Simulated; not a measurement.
# Decaying states in the gap of MgCdTePbO6

Wanted: the relaxed cell of MgCdTePbO6, its band edges and its decay constants. It is built by putting Cd for part of the Pb in the MgTePb2O6 structure of space group Fm-3m, with the volume rescaled by atomic radii. The parent structure comes from the Materials Project.

Main program and level: unnamed code; PBE DFT, plane waves, PAW files, in the first sound run; inputs show where later runs differ.

The structure was built from a prototype and need not be the compound's stable phase.

### 1. Starting point

Symmetry: F-43m, No. 216, cubic system. Conventional cell: a = 8.065 Å, b = 8.065 Å, c = 8.065 Å, α = 90.00°, β = 90.00°, γ = 90.00°. Nearest to Mg lie 6 O at 2.09 Å. Nearest to Te lie 6 O at 1.94 Å. Nearest to Cd lie 12 O at 2.85 Å. Nearest to Pb lie 12 O at 2.85 Å. Nearest to O lie 1 Te at 1.94 Å and 1 Mg at 2.09 Å. It derives from MgTePb2O6. Cd for part of the Pb in the MgTePb2O6 structure of space group Fm-3m. Farther neighbours and most contacts between anions are not listed.

### 2. Cell and atoms at rest

The substituted atoms don't fit the parent's cell, so cell and atoms relax together. A small smearing keeps the run stable in case the gap closes on the way.

Input file input.yaml:

```yaml
crystal:
  lattice:
    - [0.0, 4.0323353319, 4.0323353319]
    - [4.0323353319, 0.0, 4.0323353319]
    - [4.0323353319, 4.0323353319, 0.0]
  atoms:
    - { symbol: Mg, position: [0.0, 0.0, 0.0] }
    - { symbol: Te, position: [0.5, 0.5, 0.5] }
    - { symbol: Cd, position: [0.75, 0.75, 0.75] }
    - { symbol: Pb, position: [0.25, 0.25, 0.25] }
    - { symbol: O, position: [0.259189, 0.740811, 0.259189] }
    - { symbol: O, position: [0.259189, 0.740811, 0.740811] }
    - { symbol: O, position: [0.740811, 0.259189, 0.259189] }
    - { symbol: O, position: [0.740811, 0.740811, 0.259189] }
    - { symbol: O, position: [0.259189, 0.259189, 0.740811] }
    - { symbol: O, position: [0.740811, 0.259189, 0.740811] }
kpoints:
  mp_grid: { grid: [6, 6, 6] }
scf:
  occupations: { method: gaussian, width: 0.03 }
hamiltonian:
  xc: pbe
output:
  forces: true
  stress: true
relax:
  f_tol: 0.02
  max_steps: 60
  cell: {}
```

Launch:

```console
$ dft run input.yaml --threads 2 --pin off --max-ram 4096MiB --backend cpu --events-out ev --progress --plain --runs-dir out
```

Numbers of over 12 decimals in the logs are rounded to 6 here.

The program printed:

```text
Engine: dft, x86_64-unknown-linux-gnu
Pseudopotentials: kind: paw
Pseudopotential: Mg, paw, valence charge 10, recommended cutoff 420 eV (normal), Mg.paw
Pseudopotential: Te, paw, valence charge 16, recommended cutoff 420 eV (normal), Te.paw
Pseudopotential: Cd, paw, valence charge 20, recommended cutoff 420 eV (normal), Cd.paw
Pseudopotential: Pb, paw, valence charge 14, recommended cutoff 420 eV (normal), Pb.paw
Pseudopotential: O, paw, valence charge 6, recommended cutoff 420 eV (normal), O.paw
Functional definition: PBE
  parameter kappa = 0.804
  parameter beta = 0.066725
  exchange = pbe_x(kappa = kappa, mu = beta*pi^2/3)
  correlation = pbe_c(beta = beta)
Crystal: 10 atoms, lattice volume = 131.129 Å³
Basis set: ecut = 420 eV, 2637 PW (Γ), exchange–correlation on 80×80×80 points (8 copies of the dense FFT grid, shifted against one another)
Bands: 58, of which v1, the nominal top of the filled ones, is band 48 counted from 1 (47 counted from 0)
Symmetry: 24 space group operations
Space group: F-43m (ITA 216), of the structure as read, at distance tolerance 5.1e-5 Å
k-points: 16 of 216 (time reversal used)
Non-local potential: Mg, projectors of the file, l = 0: 3, l = 1: 2, l = 2: 1
Non-local potential: Te, projectors of the file, l = 0: 2, l = 1: 2, l = 2: 2, l = 3: 2
Non-local potential: Cd, projectors of the file, l = 0: 3, l = 1: 2, l = 2: 2, l = 3: 1
Non-local potential: Pb, projectors of the file, l = 0: 2, l = 1: 2, l = 2: 2, l = 3: 2
Non-local potential: O, projectors of the file, l = 0: 2, l = 1: 2, l = 2: 1
PAW form: soft (Blöchl's): semilocal exchange-correlation on the pseudo side does not see the compensation charge
PAW one-centre angular grid: Mg, 110 points (default); XC on 64 Gauss nodes
PAW one-centre angular grid: Te, 590 points (default); XC on 64 Gauss nodes
PAW one-centre angular grid: Cd, 590 points (default); XC on 64 Gauss nodes
PAW one-centre angular grid: Pb, 590 points (default); XC on 64 Gauss nodes
PAW one-centre angular grid: O, 110 points (default); XC on 64 Gauss nodes
Initial density: superposition of atomic densities (neutral atoms: chi_scale 0, normalization atom), corrected by the library's trained network
Initial wavefunctions: pseudopotential atomic-orbital guess
Functional: x = pbe(κ = 0.804, μ = 0.219515), c = pbe(β = 0.066725)
SCF iter   1: F=—  HF=-32467.288818 eV  |F-HF|=—  |Δ(HF+E_count)|=         —  Δρ=2.78e-3  dr2=6.93e-3  ethr=1.77e-3  ⟨swp⟩=6.1  Hψ=3820  notcnv=0  defer=1
preconditioner: auto → Resta (q_TF=auto, 2.590 Å⁻¹)  ε∞=4.7  [insulator: Δε(μ)=0.311 eV  Ē_g=14.013 eV  σ=0.030 eV  W_gap=1.00  n_scr=50 (ndim 8)  ℏωp=27.1 eV  f_vac=0.000  D(μ)=0.00/eV (n_scr^D=0)  ε∞_Penn≈4.7]
SCF iter   2: F=—  HF=-32467.288805 eV  |F-HF|=—  |Δ(HF+E_count)|=   1.32e-5  Δρ=1.36e-3  dr2=2.33e-3  ethr=7.22e-6  ⟨swp⟩=2.0  Hψ=1603  notcnv=0  defer=66
SCF iter   3: F=—  HF=-32467.288548 eV  |F-HF|=—  |Δ(HF+E_count)|=   2.56e-4  Δρ=2.16e-4  dr2=1.29e-4  ethr=2.43e-6  ⟨swp⟩=2.0  Hψ=1075  notcnv=0  defer=66
SCF iter   4: F=—  HF=-32467.288520 eV  |F-HF|=—  |Δ(HF+E_count)|=   2.81e-5  Δρ=9.09e-5  dr2=1.01e-5  ethr=1.35e-7  ⟨swp⟩=2.0  Hψ=1192  notcnv=0  defer=66
SCF iter   5: F=—  HF=-32467.288540 eV  |F-HF|=—  |Δ(HF+E_count)|=   1.95e-5  Δρ=1.91e-5  dr2=5.61e-7  ethr=1.05e-8  ⟨swp⟩=2.1  Hψ=1518  notcnv=0  defer=66
SCF iter   6: F=-32467.288540 eV  HF=-32467.288540 eV  |F-HF|=1.84e-8  |Δ(HF+E_count)|=   1.82e-7  Δρ=6.25e-6  dr2=5.78e-8  ethr=1.04e-10  ⟨swp⟩=4.9  Hψ=3165  notcnv=0
SCF 1 converged in 6 iterations: F = -32467.288540 eV  dr2 = 5.78e-8
  greatest PAW one-centre occupation: 1.000 electrons in one spin orbital (limit 2), on the Cd atom at site 2 (counted from 0), in its partial waves of l = 1
relax step   1: F+E_penalty+E_count = -32467.28853952 eV  Δ(F+E_penalty+E_count) = +0.000e0 eV  max|allowed force component| = 9.853e-2 eV/Å  Δτ_max = 0.0000 Å  P = -3.451 GPa  Ω = 131.129 Å³  (6 SCF iters, dr2 threshold 1.00e-7 eV, accepted)
Crystal: 10 atoms, lattice volume = 127.861 Å³
Basis set: ecut = 420 eV, 2445 PW (Γ), exchange–correlation on 80×80×80 points (8 copies of the dense FFT grid, shifted against one another)
Initial density: handed on by an earlier stage of this run
Initial wavefunctions: those handed on with the density
iter 1 solved again at ethr=1.45e-5 eV; its pass at ethr=3.10e-3 eV (dr2=1.39e-2 eV) is discarded
SCF iter   1: F=—  HF=-32467.348828 eV  |F-HF|=—  |Δ(HF+E_count)|=         —  Δρ=3.12e-3  dr2=1.37e-2  ethr=1.45e-5  ⟨swp⟩=2.4  Hψ=3948  notcnv=0
preconditioner: auto → Resta (q_TF=auto, 2.601 Å⁻¹)  ε∞=4.7  [insulator: Δε(μ)=0.331 eV  Ē_g=14.198 eV  σ=0.030 eV  W_gap=1.00  n_scr=26 (ndim 8)  ℏωp=27.5 eV  f_vac=0.000  D(μ)=0.00/eV (n_scr^D=0)  ε∞_Penn≈4.7]
SCF iter   2: F=—  HF=-32467.345624 eV  |F-HF|=—  |Δ(HF+E_count)|=   3.20e-3  Δρ=1.43e-3  dr2=3.26e-3  ethr=1.43e-5  ⟨swp⟩=2.8  Hψ=1391  notcnv=0
SCF iter   3: F=—  HF=-32467.344794 eV  |F-HF|=—  |Δ(HF+E_count)|=   8.30e-4  Δρ=2.86e-4  dr2=1.69e-4  ethr=3.40e-6  ⟨swp⟩=2.0  Hψ=1204  notcnv=0
SCF iter   4: F=—  HF=-32467.344796 eV  |F-HF|=—  |Δ(HF+E_count)|=   2.18e-6  Δρ=9.38e-5  dr2=1.51e-5  ethr=1.76e-7  ⟨swp⟩=2.0  Hψ=1231  notcnv=0
SCF iter   5: F=—  HF=-32467.344795 eV  |F-HF|=—  |Δ(HF+E_count)|=   1.20e-6  Δρ=3.50e-5  dr2=1.51e-6  ethr=1.58e-8  ⟨swp⟩=2.0  Hψ=1586  notcnv=0
SCF iter   6: F=-32467.344795 eV  HF=-32467.344795 eV  |F-HF|=1.61e-8  |Δ(HF+E_count)|=   2.53e-7  Δρ=7.23e-6  dr2=7.21e-8  ethr=1.04e-9  ⟨swp⟩=4.0  Hψ=3073  notcnv=0
SCF 2 converged in 6 iterations: F = -32467.344795 eV  dr2 = 7.21e-8
relax step   2: F+E_penalty+E_count = -32467.34479454 eV  Δ(F+E_penalty+E_count) = -5.626e-2 eV  max|allowed force component| = 1.099e-1 eV/Å  Δτ_max = 0.0068 Å  P = -0.430 GPa  Ω = 127.861 Å³  energy of the carried Pulay correction = +1.177e-2 eV  (6 SCF iters, dr2 threshold 1.00e-6 eV, accepted)
Crystal: 10 atoms, lattice volume = 127.165 Å³
iter 1 solved again at ethr=8.77e-7 eV; its pass at ethr=3.10e-3 eV (dr2=8.42e-4 eV) is discarded
SCF iter   1: F=—  HF=-32467.349950 eV  |F-HF|=—  |Δ(HF+E_count)|=         —  Δρ=8.05e-4  dr2=7.31e-4  ethr=8.77e-7  ⟨swp⟩=2.1  Hψ=3821  notcnv=0
preconditioner: auto → Resta (q_TF=auto, 2.603 Å⁻¹)  ε∞=4.8  [insulator: Δε(μ)=0.335 eV  Ē_g=14.209 eV  σ=0.030 eV  W_gap=1.00  n_scr=26 (ndim 8)  ℏωp=27.6 eV  f_vac=0.000  D(μ)=0.00/eV (n_scr^D=0)  ε∞_Penn≈4.8]
SCF iter   2: F=—  HF=-32467.349797 eV  |F-HF|=—  |Δ(HF+E_count)|=   1.53e-4  Δρ=4.11e-4  dr2=2.13e-4  ethr=7.62e-7  ⟨swp⟩=1.8  Hψ=1037  notcnv=0
SCF iter   3: F=—  HF=-32467.349739 eV  |F-HF|=—  |Δ(HF+E_count)|=   5.76e-5  Δρ=5.93e-5  dr2=6.45e-6  ethr=2.22e-7  ⟨swp⟩=2.0  Hψ=1207  notcnv=0
SCF iter   4: F=—  HF=-32467.349738 eV  |F-HF|=—  |Δ(HF+E_count)|=   1.28e-6  Δρ=2.48e-5  dr2=1.01e-6  ethr=6.72e-9  ⟨swp⟩=2.0  Hψ=1501  notcnv=0
iter 5 did not close the SCF: its close was put off for the readings that it lacked (scf_convergence_deferred on its scf_iter line)
SCF iter   5: F=-32467.349738 eV  HF=-32467.349738 eV  |F-HF|=2.24e-8  |Δ(HF+E_count)|=   1.11e-7  Δρ=6.09e-6  dr2=6.10e-8  ethr=1.06e-9  ⟨swp⟩=2.1  Hψ=1583  notcnv=0
SCF iter   6: F=-32467.349738 eV  HF=-32467.349738 eV  |F-HF|=2.48e-9  |Δ(HF+E_count)|=   5.27e-9  Δρ=1.47e-6  dr2=2.94e-9  ethr=6.35e-11  ⟨swp⟩=2.0  Hψ=3149  notcnv=0
SCF 3 converged in 6 iterations: F = -32467.349738 eV  dr2 = 2.94e-9
relax step   3: F+E_penalty+E_count = -32467.34973770 eV  Δ(F+E_penalty+E_count) = -4.943e-3 eV  max|allowed force component| = 9.112e-3 eV/Å  Δτ_max = 0.0045 Å  P = +0.058 GPa  Ω = 127.165 Å³  energy of the carried Pulay correction = +1.431e-2 eV  (6 SCF iters, dr2 threshold 7.55e-7 eV, accepted)
[...]
relax step   4: F+E_penalty+E_count = -32467.34960973 eV  Δ(F+E_penalty+E_count) = +1.280e-4 eV  max|allowed force component| = 3.327e-4 eV/Å  Δτ_max = 0.0002 Å  P = +0.002 GPa  Ω = 127.203 Å³  energy of the carried Pulay correction = +1.417e-2 eV  (6 SCF iters, dr2 threshold 8.43e-9 eV, accepted)
[...]
relax step   5: F+E_penalty+E_count = -32467.33748247 eV  Δ(F+E_penalty+E_count) = +1.213e-2 eV  max|allowed force component| = 1.484e-3 eV/Å  Δτ_max = 0.0000 Å  P = -0.162 GPa  Ω = 127.203 Å³  stress off target by 1.62e-1 GPa  SCF on the basis re-selected at this cell (its energy is not comparable with the rows above)  (6 SCF iters)
[...]
relax step   6: F+E_penalty+E_count = -32467.33816873 eV  Δ(F+E_penalty+E_count) = -6.863e-4 eV  max|allowed force component| = 1.874e-4 eV/Å  Δτ_max = 0.0004 Å  P = -0.001 GPa  Ω = 127.039 Å³  energy of the carried Pulay correction = +6.010e-4 eV  (6 SCF iters, dr2 threshold 6.57e-8 eV, accepted)
iter 1 solved again at ethr=7.67e-8 eV; its pass at ethr=3.10e-3 eV (dr2=7.37e-5 eV) is discarded
SCF iter   1: F=—  HF=-32467.337354 eV  |F-HF|=—  |Δ(HF+E_count)|=         —  Δρ=1.41e-5  dr2=4.47e-8  ethr=7.67e-8  ⟨swp⟩=4.0  Hψ=6402  notcnv=0
preconditioner: auto → Resta (q_TF=auto, 2.604 Å⁻¹)  ε∞=4.8  [insulator: Δε(μ)=0.342 eV  Ē_g=14.212 eV  σ=0.030 eV  W_gap=1.00  n_scr=26 (ndim 8)  ℏωp=27.6 eV  f_vac=0.000  D(μ)=0.00/eV (n_scr^D=0)  ε∞_Penn≈4.8]
SCF iter   2: F=—  HF=-32467.337407 eV  |F-HF|=—  |Δ(HF+E_count)|=   5.26e-5  Δρ=6.54e-6  dr2=7.90e-9  ethr=4.65e-11  ⟨swp⟩=2.9  Hψ=2103  notcnv=0
SCF iter   3: F=—  HF=-32467.337407 eV  |F-HF|=—  |Δ(HF+E_count)|=   1.54e-8  Δρ=2.39e-6  dr2=1.30e-9  ethr=8.23e-12  ⟨swp⟩=2.0  Hψ=1680  notcnv=0
iter 4 did not close the SCF: its close was put off for the readings that it lacked (scf_convergence_deferred on its scf_iter line)
SCF iter   4: F=-32467.337407 eV  HF=-32467.337407 eV  |F-HF|=3.27e-11  |Δ(HF+E_count)|=   2.63e-9  Δρ=2.63e-7  dr2=2.36e-11  ethr=1.35e-12  ⟨swp⟩=2.0  Hψ=1437  notcnv=0
iter 5 did not close the SCF: its close was put off for the readings that it lacked (scf_convergence_deferred on its scf_iter line)
SCF iter   5: F=-32467.337407 eV  HF=-32467.337407 eV  |F-HF|=7.28e-12  |Δ(HF+E_count)|=  2.55e-11  Δρ=3.56e-8  dr2=2.54e-12  ethr=1.00e-12  ⟨swp⟩=1.0  Hψ=928  notcnv=0
iter 6 did not close the SCF: its close was put off for the readings that it lacked (scf_convergence_deferred on its scf_iter line)
SCF iter   6: F=-32467.337407 eV  HF=-32467.337407 eV  |F-HF|=7.28e-12  |Δ(HF+E_count)|=  7.28e-12  Δρ=1.41e-8  dr2=2.99e-13  ethr=1.00e-12  ⟨swp⟩=1.0  Hψ=928  notcnv=0
iter 7 did not close the SCF: its close was put off for the readings that it lacked (scf_convergence_deferred on its scf_iter line)
SCF iter   7: F=-32467.337407 eV  HF=-32467.337407 eV  |F-HF|=3.64e-12  |Δ(HF+E_count)|=  1.46e-11  Δρ=5.09e-9  dr2=2.76e-14  ethr=1.00e-12  ⟨swp⟩=1.0  Hψ=928  notcnv=0
SCF iter   8: F=-32467.337407 eV  HF=-32467.337407 eV  |F-HF|=0.00e0  |Δ(HF+E_count)|=    0.00e0  Δρ=1.09e-9  dr2=2.39e-15  ethr=1.00e-12  ⟨swp⟩=2.0  Hψ=2072  notcnv=0
SCF 7 converged in 8 iterations: F = -32467.337407 eV  dr2 = 2.39e-15
relax step   7: F+E_penalty+E_count = -32467.33740679 eV  Δ(F+E_penalty+E_count) = +7.619e-4 eV  max|allowed force component| = 1.043e-4 eV/Å  Δτ_max = 0.0000 Å  P = -0.005 GPa  Ω = 127.039 Å³  stress off target by 4.71e-3 GPa  SCF on the basis re-selected at this cell (its energy is not comparable with the rows above)  (8 SCF iters)
basis re-selected at this cell: Δ(F+E_penalty+E_count) = +7.619e-4 eV, ΔP = -0.004 GPa vs the last step (what re-selecting the basis moved, of the pressure what is left beyond the Pulay correction that the steps carried, after the strain that the cell walked since its last selection, with what the two solves' SCF thresholds leave and, on support functions, any second-order correction that the steps lacked; it is no m [...]
SCF converged after 8 iterations
Free energy (F): -32467.337407 eV
Harris-Foulkes:  -32467.337407 eV  (|F-HF|=0.00e0)
Internal energy: -32467.337407 eV  (E = F + TS)
E sigma→0 (E₀):  -32467.337407 eV
Fermi energy:    9.928318 eV
--- Per-component energies (eV) ---
  E_band       = -949.828666
  E_kinetic    = 2105.586443
  E_local      = -8247.681349  (includes V_loc(G=0)·N_el)
  E_nonlocal   = 461.135477
  E_hartree    = 3647.977829
  E_xc         = -994.614938
  E_vxc        = -1062.233662  (∫ρ·V_xc dr)
  E_paw        = -20396.373245  (= ΣΔE_a)
  E_vpaw       = -1502.605864  (= ΣTr[D̂ρ^β])
  E_aug_tail   = 0.014632  (compensation charges beyond the density's cutoff)
  E_ewald      = -9043.382257
  E_smearing   = -0.000000  (= −TS)
  E_closure    = 0.000000  (closes the sum)
  Σ components = -32467.337407   (vs F -32467.337407, Δ=0.00e0)
--- Forces (eV/Å), atoms counted from 1 ---
  atom   1  Mg    -0.00000000     0.00000000     0.00000000
  atom   2  Te    -0.00000000     0.00000000     0.00000000
  atom   3  Cd    -0.00000000     0.00000000     0.00000000
  atom   4  Pb    -0.00000000     0.00000000     0.00000000
  atom   5  O     -0.00000000     0.00010433    -0.00000000
  atom   6  O     -0.00010433    -0.00000000     0.00000000
  atom   7  O      0.00010433    -0.00000000     0.00000000
  atom   8  O      0.00000000    -0.00000000    -0.00010433
  atom   9  O     -0.00000000    -0.00000000     0.00010433
  atom  10  O      0.00000000    -0.00010433    -0.00000000
  max |Σ_I F_I| component: 1.30e-17 eV/Å
--- Stress (GPa, compression-positive) ---
       -0.004712      -0.000000      -0.000000
       -0.000000      -0.004712      -0.000000
       -0.000000      -0.000000      -0.004712
  P = ⅓ Tr σ = -0.0047 GPa (-0.047 kbar)
--- Relaxed structure (5 steps of the walk, 5 accepted, 2 SCFs on fresh bases) ---
  F+E_penalty+E_count = -32467.33740679 eV   max|allowed force component| = 1.043e-4 eV/Å   (the final SCF, on the basis selected at the relaxed cell)
  cell:  # Å, volume = 127.0386 Å³
    - [0, 3.989960, 3.989960]
    - [3.989960, 0, 3.989960]
    - [3.989960, 3.989960, 0]
  atoms:
    - { symbol: Mg, position: [0, 0, 0] }
    - { symbol: Te, position: [0.5, 0.5, 0.5] }
    - { symbol: Cd, position: [0.75, 0.75, 0.75] }
    - { symbol: Pb, position: [0.25, 0.25, 0.25] }
    - { symbol: O, position: [0.257724, 0.742276, 0.257724] }
    - { symbol: O, position: [0.257724, 0.742276, 0.742276] }
    - { symbol: O, position: [0.742276, 0.257724, 0.257724] }
    - { symbol: O, position: [0.742276, 0.742276, 0.257724] }
    - { symbol: O, position: [0.257724, 0.257724, 0.742276] }
    - { symbol: O, position: [0.742276, 0.257724, 0.742276] }
```

Run time: 12 s. Hardware: 2 threads of AMD EPYC 9R45, shared host; peak memory 0.55 GiB; 22 s of CPU time.

The steps of the relaxation:

| step | energy less that of the first step (eV) | largest force component (eV/Å) | pressure (GPa) | volume (Å³) |
| --- | --- | --- | --- | --- |
| 1 | 0.0000 | 0.0985 | -3.45 | 131.13 |
| 2 | -0.0563 | 0.1099 | -0.43 | 127.86 |
| 3 | -0.0612 | 0.0091 | 0.06 | 127.16 |
| 4 | -0.0611 | 0.0003 | 0.00 | 127.20 |
| 5* | -0.0489 | 0.0015 | -0.16 | 127.20 |
| 6 | -0.0496 | 0.0002 | 0.00 | 127.04 |
| 7* | -0.0489 | 0.0001 | 0.00 | 127.04 |

Relaxation steps marked * repeat the geometry before them on a plane-wave basis chosen anew for their cell, so energy and pressure can jump there.

The run keeps the 24 symmetry operations that it works with, so distortions that break them were not tested.

| conventional cell, symmetrised | before | after | change |
| --- | --- | --- | --- |
| a (Å) | 8.065 | 7.980 | -1.1 % |
| b (Å) | 8.065 | 7.980 | -1.1 % |
| c (Å) | 8.065 | 7.980 | -1.1 % |
| volume (Å³/atom) | 13.11 | 12.70 | -3.1 % |

The atoms that moved most (Å, as changes of fractional coordinates times the final cell):

| atom | dx | dy | dz | length |
| --- | --- | --- | --- | --- |
| O6 | 0.012 | 0.000 | 0.000 | 0.012 |
| O7 | -0.012 | 0.000 | 0.000 | 0.012 |
| O8 | 0.000 | 0.000 | 0.012 | 0.012 |
| O5 | 0.000 | -0.012 | 0.000 | 0.012 |
| O10 | 0.000 | 0.012 | 0.000 | 0.012 |
| O9 | 0.000 | 0.000 | -0.012 | 0.012 |

This step gave:

```
free energy  : -32467.3374 eV
Fermi energy : 9.928 eV
pressure     : -0.004712 GPa
```

The largest force component on a free atom ends at 1.0e-4 eV/Å.

[end of part 1 of 3]

[Logs are printed without paths, hosts, clocks, repeated set-up lines and the standing remarks that a program may print on its own settings, such as how far it seeks lower states.]

[Hosts, paths, dates, database ids (printed as entryN), source tags and the programs' standing remarks are cut or masked in the printed files.]
